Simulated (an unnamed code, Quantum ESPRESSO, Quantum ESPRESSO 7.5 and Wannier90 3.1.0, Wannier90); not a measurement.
**Ballistic channels from Wannier functions: straight Pd chain, spacing 2.50 Å**

Aim: a Wannier model and the conductance steps that follow from it, for this wire: straight Pd chain, spacing 2.50 Å.

Calculated with Quantum ESPRESSO 7.5 and Wannier90 3.1.0; plane-wave DFT, PBE, GBRV ultrasoft pseudopotentials (cross-check by the unnamed code with PAW datasets).

## (1) The starting structure

The cell holds 1 atom: 1 Pd. Its edges and angles: a = 8.000 Å, b = 8.000 Å, c = 2.500 Å, α = 90.0°, β = 90.0°, γ = 90.0°. Vacuum lies along a and b. The structure's axis is c.

## (2) Self-consistent run

Contents of scf.in:

```
&control
  prefix = 'scf'
  outdir = './out'
  pseudo_dir = './pseudo'
  calculation = 'scf'
  tprnfor = .true.
/
&system
  ibrav = 0
  nat = 1
  ntyp = 1
  ecutwfc = 34
  ecutrho = 170
  occupations = 'smearing'
  smearing = 'mv'
  degauss = 0.005
/
&electrons
  conv_thr = 1e-07
  mixing_beta = 0.4
  electron_maxstep = 120
  mixing_mode = 'local-TF'
/
ATOMIC_SPECIES
  Pd  106.4200  pd_pbe_v1.4.uspp.F.UPF
CELL_PARAMETERS angstrom
  8.00000000000000 0.00000000000000 0.00000000000000
  0.00000000000000 8.00000000000000 0.00000000000000
  0.00000000000000 0.00000000000000 2.50000000000000
ATOMIC_POSITIONS crystal
  Pd  0.000000000000 0.000000000000 0.000000000000
K_POINTS automatic
  1 1 28 0 0 0
```

The run is started by

```sh
> OMP_NUM_THREADS=1 mpirun -n 4 pw.x -nk 2 -in scf.in > scf.out
```

The log of the run:

```text
Program PWSCF v.7.5 starts
[citation notice left out]

     Parallel version (MPI & OpenMP), running on       4 processor cores
     Number of MPI processes:                 4
     Threads/MPI process:                     1

     MPI processes distributed on     1 nodes
[...]
Current dimensions of program PWSCF are:
     Max number of different atomic species (ntypx) = 10
     Max number of k-points (npk) =  40000
     Max angular momentum in pseudopotentials (lmaxx) =  4
     Message from routine setup:
     using ibrav=0 with symmetry is DISCOURAGED, use correct ibrav instead

     K-points division:     npool     =       2
     R & G space division:  proc/nbgrp/npool/nimage =       2
     Subspace diagonalization in iterative solution of the eigenvalue problem:
     a serial algorithm will be used

     Parallelization info
     --------------------
     sticks:   dense  smooth     PW     G-vecs:    dense   smooth      PW
     Min        1546    1234    384                20219    14450    2504
     Max        1547    1235    385                20220    14451    2505
     Sum        3093    2469    769                40439    28901    5009

     Using Slab Decomposition

     bravais-lattice index     =            0
     lattice parameter (alat)  =      15.1178  a.u.
     unit-cell volume          =    1079.7335 (a.u.)^3
     number of atoms/cell      =            1
     number of atomic types    =            1
     number of electrons       =        16.00
     number of Kohn-Sham states=           12
     kinetic-energy cutoff     =      34.0000  Ry
     charge density cutoff     =     170.0000  Ry
     scf convergence threshold =      1.0E-07
     mixing beta               =       0.4000
     number of iterations used =            8  local-TF  mixing
     Exchange-correlation=  SLA  PW   PBX  PBC
                           (   1   4   3   4   0   0   0)

     celldm(1)=  15.117809  celldm(2)=   0.000000  celldm(3)=   0.000000
     celldm(4)=   0.000000  celldm(5)=   0.000000  celldm(6)=   0.000000

     crystal axes: (cart. coord. in units of alat)
               a(1) = (   1.000000   0.000000   0.000000 )
               a(2) = (   0.000000   1.000000   0.000000 )
               a(3) = (   0.000000   0.000000   0.312500 )

     reciprocal axes: (cart. coord. in units 2 pi/alat)
               b(1) = (  1.000000  0.000000  0.000000 )
               b(2) = (  0.000000  1.000000  0.000000 )
               b(3) = (  0.000000  0.000000  3.200000 )

     PseudoPot. # 1 for Pd read from file:
     ./pseudo/pd_pbe_v1.4.uspp.F.UPF
     Pseudo is Ultrasoft + core correction, Zval = 16.0
     Generated by new atomic code, or converted to UPF format
     Using radial grid of  887 points,  6 beta functions with:
                l(1) =   0
                l(2) =   0
                l(3) =   1
                l(4) =   1
                l(5) =   2
                l(6) =   2
     Q(r) pseudized with  8 coefficients,  rinner =    1.130   1.130   1.130
                                                       1.130   1.130

     atomic species   valence    mass     pseudopotential
     Pd               16.00   106.42000     Pd( 1.00)

     16 Sym. Ops., with inversion, found

   Cartesian axes

     site n.     atom                  positions (alat units)
         1        Pd     tau(   1) = (   0.0000000   0.0000000   0.0000000  )

     number of k points=    15  Marzari-Vanderbilt smearing, width (Ry)=  0.0050
                       cart. coord. in units 2pi/alat
        k(    1) = (   0.0000000   0.0000000   0.0000000), wk =   0.0714286
        k(    2) = (   0.0000000   0.0000000   0.1142857), wk =   0.1428571
        k(    3) = (   0.0000000   0.0000000   0.2285714), wk =   0.1428571
        k(    4) = (   0.0000000   0.0000000   0.3428571), wk =   0.1428571
        k(    5) = (   0.0000000   0.0000000   0.4571429), wk =   0.1428571
        k(    6) = (   0.0000000   0.0000000   0.5714286), wk =   0.1428571
        k(    7) = (   0.0000000   0.0000000   0.6857143), wk =   0.1428571
        k(    8) = (   0.0000000   0.0000000   0.8000000), wk =   0.1428571
        k(    9) = (   0.0000000   0.0000000   0.9142857), wk =   0.1428571
        k(   10) = (   0.0000000   0.0000000   1.0285714), wk =   0.1428571
[...]
k(   15) = (   0.0000000   0.0000000  -1.6000000), wk =   0.0714286

     Dense  grid:    40439 G-vectors     FFT dimensions: (  64,  64,  20)

     Smooth grid:    28901 G-vectors     FFT dimensions: (  60,  60,  18)

     Estimated max dynamical RAM per process >      44.70 MB

     Estimated total dynamical RAM >     168.94 MB

     Initial potential from superposition of free atoms

     starting charge      15.5000, renormalised to      16.0000

     negative rho (up, down):  6.965E-02 0.000E+00
     Starting wfcs are   12 randomized atomic wfcs

     total cpu time spent up to now is        0.8 secs

     per-process dynamical memory:    19.4 Mb

     Self-consistent Calculation

     iteration #  1     ecut=    34.00 Ry     beta= 0.40
     Davidson diagonalization with overlap
     ethr =  1.00E-02,  avg # of iterations =  5.9

     negative rho (up, down):  1.141E-01 0.000E+00

     total cpu time spent up to now is        1.2 secs

     total energy              =    -198.13102178 Ry
     estimated scf accuracy    <       4.76037191 Ry

     iteration #  2     ecut=    34.00 Ry     beta= 0.40
[...]
negative rho (up, down):  1.119E-01 0.000E+00

[...]
total energy              =    -198.48962878 Ry
     estimated scf accuracy    <       0.22697975 Ry

     iteration #  3     ecut=    34.00 Ry     beta= 0.40
[...]
negative rho (up, down):  1.060E-01 0.000E+00

[...]
total energy              =    -198.51502198 Ry
     estimated scf accuracy    <       0.00878323 Ry

     iteration #  4     ecut=    34.00 Ry     beta= 0.40
[...]
negative rho (up, down):  9.228E-02 0.000E+00

[...]
total energy              =    -198.51371282 Ry
     estimated scf accuracy    <       0.00323124 Ry

     iteration #  5     ecut=    34.00 Ry     beta= 0.40
[...]
negative rho (up, down):  7.966E-02 0.000E+00

[...]
total energy              =    -198.51238377 Ry
     estimated scf accuracy    <       0.00317772 Ry

     iteration #  6     ecut=    34.00 Ry     beta= 0.40
[...]
negative rho (up, down):  6.881E-02 0.000E+00

[...]
total energy              =    -198.51271981 Ry
     estimated scf accuracy    <       0.00035598 Ry

     iteration #  7     ecut=    34.00 Ry     beta= 0.40
[...]
negative rho (up, down):  6.782E-02 0.000E+00

[...]
total energy              =    -198.51266767 Ry
     estimated scf accuracy    <       0.00021927 Ry

     iteration #  8     ecut=    34.00 Ry     beta= 0.40
[...]
negative rho (up, down):  6.791E-02 0.000E+00

[...]
total energy              =    -198.51269105 Ry
     estimated scf accuracy    <       0.00001828 Ry

     iteration #  9     ecut=    34.00 Ry     beta= 0.40
[...]
negative rho (up, down):  6.778E-02 0.000E+00

[...]
total energy              =    -198.51267579 Ry
     estimated scf accuracy    <       0.00006677 Ry

     iteration # 10     ecut=    34.00 Ry     beta= 0.40
[...]
negative rho (up, down):  6.778E-02 0.000E+00

[...]
total energy              =    -198.51268504 Ry
     estimated scf accuracy    <       0.00000010 Ry

     iteration # 11     ecut=    34.00 Ry     beta= 0.40
[...]
negative rho (up, down):  6.779E-02 0.000E+00

[...]
total energy              =    -198.51268510 Ry
     estimated scf accuracy    <       0.00000032 Ry

     iteration # 12     ecut=    34.00 Ry     beta= 0.40
[...]
negative rho (up, down):  6.780E-02 0.000E+00

[...]
total energy              =    -198.51268504 Ry
     estimated scf accuracy    <       0.00000017 Ry

     iteration # 13     ecut=    34.00 Ry     beta= 0.40
[...]
negative rho (up, down):  6.780E-02 0.000E+00

[...]
total energy              =    -198.51268511 Ry
     estimated scf accuracy    <       0.00000014 Ry

     iteration # 14     ecut=    34.00 Ry     beta= 0.40
[...]
negative rho (up, down):  6.779E-02 0.000E+00

[...]
End of self-consistent calculation

          k = 0.0000 0.0000 0.0000 (  3645 PWs)   bands (ev):

   -52.1269 -51.7675 -51.7675  -7.2191  -4.2770  -4.2741  -3.6223  -2.9529
    -2.9529   0.4229   0.4229   1.8041

          k = 0.0000 0.0000 0.1143 (  3657 PWs)   bands (ev):

   -52.1344 -51.7668 -51.7668  -7.1655  -4.2696  -4.2670  -3.5997  -3.0121
    -3.0121   0.4831   0.4831   1.8336

          k = 0.0000 0.0000 0.2286 (  3653 PWs)   bands (ev):

   -52.1565 -51.7645 -51.7645  -7.0061  -4.2475  -4.2452  -3.5319  -3.1766
    -3.1766   0.6535   0.6535   1.9221

          k = 0.0000 0.0000 0.3429 (  3625 PWs)   bands (ev):

   -52.1918 -51.7608 -51.7608  -6.7452  -4.2120  -4.2095  -3.4180  -3.4179
    -3.4179   0.9122   0.9122   2.0696

          k = 0.0000 0.0000 0.4571 (  3625 PWs)   bands (ev):

   -52.2387 -51.7560 -51.7560  -6.3924  -4.1646  -4.1624  -3.7064  -3.7064
    -3.2562   1.2384   1.2384   2.2762

          k = 0.0000 0.0000 0.5714 (  3621 PWs)   bands (ev):

   -52.2946 -51.7502 -51.7502  -5.9604  -4.1073  -4.1053  -4.0169  -4.0169
    -3.0426   1.6186   1.6186   2.5423

[...]
the Fermi energy is    -3.0875 ev

!    total energy              =    -198.51268504 Ry
     estimated scf accuracy    <       0.00000009 Ry
     smearing contrib. (-TS)   =       0.00007314 Ry
     internal energy E=F+TS    =    -198.51275819 Ry

     The total energy is F=E-TS. E is the sum of the following terms:
     one-electron contribution =    -280.67931485 Ry
     hartree contribution      =     141.93798042 Ry
     xc contribution           =     -31.23467951 Ry
     ewald contribution        =     -28.53674424 Ry

     convergence has been achieved in  14 iterations

     negative rho (up, down):  6.779E-02 0.000E+00

     Forces acting on atoms (cartesian axes, Ry/au):

     atom    1 type  1   force =     0.00000000    0.00000000    0.00000000

     Total force =     0.000000     Total SCF correction =     0.000000

[...]
=------------------------------------------------------------------------------=
   JOB DONE.
=------------------------------------------------------------------------------=
```

Run time: 5.9 s. Hardware: 4 MPI ranks of Intel Xeon Platinum 8488C (Sapphire Rapids), shared host; peak memory 0.36 GiB; 22 s of CPU time.

Numbers from this step:

| Property | Result |
| --- | --- |
| free energy | -2700.9027 eV |
| Fermi energy | -3.087 eV |

The program's own clock; routines nest. Time by routine:

```
    routine  wall time (s)  calls
      PWSCF           5.07      1
  electrons           4.18      1
    c_bands           2.05     14
    cegterg           1.87    112
       fftw           1.58   8068
      h_psi           1.55    445
   vloc_psi           1.45    445
    mix_rho           0.92     14
   init_run           0.75      1
   sum_band           0.74     14
       ffts           0.74   1538
       newd           0.34     15
    potinit           0.32      1
interpolate           0.31     15
```

The run needed 14 iterations to bring the estimated error under 1e-07 Ry.

## (3) Full uniform mesh without symmetry

Wannier90 needs the states on a whole uniform mesh, listed point by point, without symmetry.

Contents of nscf.in:

```
&control
  prefix = 'nscf'
  outdir = './out'
  pseudo_dir = './pseudo'
  calculation = 'nscf'
/
&system
  ibrav = 0
  nat = 1
  ntyp = 1
  ecutwfc = 34
  ecutrho = 170
  occupations = 'smearing'
  smearing = 'mv'
  degauss = 0.005
  nosym = .true.
  noinv = .true.
  nbnd = 37
/
&electrons
  conv_thr = 1e-08
  mixing_beta = 0.4
  electron_maxstep = 120
  mixing_mode = 'local-TF'
  diago_full_acc = .true.
/
ATOMIC_SPECIES
  Pd  106.4200  pd_pbe_v1.4.uspp.F.UPF
CELL_PARAMETERS angstrom
  8.00000000000000 0.00000000000000 0.00000000000000
  0.00000000000000 8.00000000000000 0.00000000000000
  0.00000000000000 0.00000000000000 2.50000000000000
ATOMIC_POSITIONS crystal
  Pd  0.000000000000 0.000000000000 0.000000000000
K_POINTS crystal
14
  0.0000000000 0.0000000000 0.0000000000 0.0714285714
  0.0000000000 0.0000000000 0.0714285714 0.0714285714
  0.0000000000 0.0000000000 0.1428571429 0.0714285714
  0.0000000000 0.0000000000 0.2142857143 0.0714285714
  0.0000000000 0.0000000000 0.2857142857 0.0714285714
  0.0000000000 0.0000000000 0.3571428571 0.0714285714
  0.0000000000 0.0000000000 0.4285714286 0.0714285714
  0.0000000000 0.0000000000 0.5000000000 0.0714285714
  0.0000000000 0.0000000000 0.5714285714 0.0714285714
  0.0000000000 0.0000000000 0.6428571429 0.0714285714
  0.0000000000 0.0000000000 0.7142857143 0.0714285714
  0.0000000000 0.0000000000 0.7857142857 0.0714285714
  0.0000000000 0.0000000000 0.8571428571 0.0714285714
  0.0000000000 0.0000000000 0.9285714286 0.0714285714
```

The run is started by

```sh
> cp -r out/scf.save out/nscf.save
> cp out/scf.xml out/nscf.xml
> OMP_NUM_THREADS=1 mpirun -n 4 pw.x -nk 1 -in nscf.in > nscf.out
```

The log of the run:

```text
[banner, memory and clock lines left out]
Program PWSCF v.7.5 starts
[citation notice left out]

[...]
bravais-lattice index     =            0
     lattice parameter (alat)  =      15.1178  a.u.
     unit-cell volume          =    1079.7335 (a.u.)^3
     number of atoms/cell      =            1
     number of atomic types    =            1
     number of electrons       =        16.00
     number of Kohn-Sham states=           37
     kinetic-energy cutoff     =      34.0000  Ry
     charge density cutoff     =     170.0000  Ry
     Exchange-correlation=  SLA  PW   PBX  PBC
                           (   1   4   3   4   0   0   0)

[...]
PseudoPot. # 1 for Pd read from file:
     ./pseudo/pd_pbe_v1.4.uspp.F.UPF
     Pseudo is Ultrasoft + core correction, Zval = 16.0
     Generated by new atomic code, or converted to UPF format
     Using radial grid of  887 points,  6 beta functions with:
                l(1) =   0
                l(2) =   0
                l(3) =   1
                l(4) =   1
                l(5) =   2
                l(6) =   2
     Q(r) pseudized with  8 coefficients,  rinner =    1.130   1.130   1.130
                                                       1.130   1.130

     atomic species   valence    mass     pseudopotential
     Pd               16.00   106.42000     Pd( 1.00)

     No symmetry found

[...]
number of k points=    14  Marzari-Vanderbilt smearing, width (Ry)=  0.0050
[...]
Dense  grid:    40439 G-vectors     FFT dimensions: (  64,  64,  20)

     Smooth grid:    28901 G-vectors     FFT dimensions: (  60,  60,  18)

     The potential is recalculated from file :
     ./out/nscf.save/charge-density

     negative rho (up, down):  6.779E-02 0.000E+00
     Starting wfcs are   12 randomized atomic wfcs +   25 random wfcs

     Band Structure Calculation
     Davidson diagonalization with overlap

     ethr =  6.25E-11,  avg # of iterations = 41.8

     End of band structure calculation

          k = 0.0000 0.0000 0.0000 (  3645 PWs)   bands (ev):

   -52.1203 -51.7614 -51.7614  -7.2144  -4.2727  -4.2698  -3.6203  -2.9477
    -2.9477   0.4238   0.4238   1.8039   2.9081   4.5405   4.5405   4.8002
     5.1050   8.1190   8.1190   9.3024   9.3924  10.9272  10.9272  11.6494
    11.9519  12.0519  12.0519  12.0896  12.3507  18.0547  18.0547  18.9243
    18.9517  19.3459  19.3459  20.6044  20.9980

          k = 0.0000 0.0000 0.2286 (  3653 PWs)   bands (ev):

   -52.1499 -51.7584 -51.7584  -7.0014  -4.2432  -4.2409  -3.5299  -3.1715
    -3.1715   0.6545   0.6545   1.9218   3.0257   4.6779   4.6779   4.9121
     5.2242   8.2778   8.2778   9.4039   9.5027  11.0630  11.0630  11.7490
    12.0747  12.1776  12.1776  12.1998  12.4677  18.1952  18.1952  18.6459
    19.0413  19.0458  19.4539  19.4539  21.0522

[...]
the Fermi energy is    -3.1284 ev
     (compare with:    -3.0875 eV, computed in scf)

[...]
```

Wall time 6.7 s (4 MPI ranks); peak memory 0.22 GiB; 26 s of CPU time.

Read from the output:

```
Fermi energy : -3.128 eV
```

The program's own clock; routines nest. Time by routine:

```
    routine  wall time (s)  calls
      PWSCF            5.9      1
  electrons           5.03      1
    c_bands           5.03      1
    cegterg           4.82     34
      h_psi           2.95    633
   vloc_psi            2.8    633
       fftw           2.53  20802
    cdiaghg           0.79    599
   init_run           0.69      1
    potinit           0.34      1
       ffts           0.33      1
interpolate           0.33      1
     hinit0           0.29      1
        fft           0.26     13
```

## (4) Neighbour list from wannier90 -pp, with dis_win_max − E_F = 9.0

A first try, with customary settings: the .win file sets projections and windows, and states in the frozen window are kept exactly.

Contents of wan_try.win:

```
num_wann = 9
num_bands = 37
num_iter = 200
num_print_cycles = 20
conv_tol = 1e-8
conv_window = 5
guiding_centres = true
dis_num_iter = 1500
dis_conv_tol = 1e-8
dis_win_min = -14.0875
dis_win_max = 5.9125
dis_froz_max = -1.5875
search_shells = 120
fermi_energy = -3.0875

transport = true
transport_mode = bulk
one_dim_axis = z
dist_cutoff = 17.4
dist_cutoff_mode = one_dim
tran_win_min = -4.0
tran_win_max = 2.0
tran_energy_step = 0.02

bands_plot = true
bands_num_points = 96
begin kpoint_path
G 0.0 0.0 0.0 Z 0.0 0.0 0.5
end kpoint_path

begin projections
Pd:s;p;d
end projections

begin unit_cell_cart
ang
  8.0000000000 0.0000000000 0.0000000000
  0.0000000000 8.0000000000 0.0000000000
  0.0000000000 0.0000000000 2.5000000000
end unit_cell_cart

begin atoms_frac
  Pd 0.0000000000 0.0000000000 0.0000000000
end atoms_frac

mp_grid = 1 1 14
begin kpoints
  0.0 0.0 0.0000000000
  0.0 0.0 0.0714285714
  0.0 0.0 0.1428571429
  0.0 0.0 0.2142857143
  0.0 0.0 0.2857142857
  0.0 0.0 0.3571428571
  0.0 0.0 0.4285714286
  0.0 0.0 0.5000000000
  0.0 0.0 0.5714285714
  0.0 0.0 0.6428571429
  0.0 0.0 0.7142857143
  0.0 0.0 0.7857142857
  0.0 0.0 0.8571428571
  0.0 0.0 0.9285714286
end kpoints
```

The run is started by

```sh
> OMP_NUM_THREADS=1 wannier90.x -pp wan_try > wan_try.pp.log
```

## (5) Overlaps and projections

The follow-up step for that run.

Contents of wan_try.p2w.in:

```
&inputpp
  prefix = 'nscf'
  outdir = './out'
  seedname = 'wan_try'
  write_mmn = .true.
  write_amn = .true.
  write_unk = .false.
/
```

The run is started by

```sh
> OMP_NUM_THREADS=1 mpirun -n 4 pw2wannier90.x -in wan_try.p2w.in > wan_try.p2w.out
```

The job ended after 3.2 s (4 MPI ranks; peak memory 0.21 GiB).

(Part 1 of 6 ends here.)

[Logs are printed without paths, hosts, clocks, repeated set-up lines and the standing remarks that a program may print on its own settings, such as how far it seeks lower states.]

[Hosts, paths, dates, database ids (printed as entryN), source tags and the programs' standing remarks are cut or masked in the printed files.]

[Maps of the electrostatic potential energy from the unnamed code leave out the sawtooth potential of an applied field or a dipole correction, so their vacuum need not be flat; planar profiles and work functions include it.]
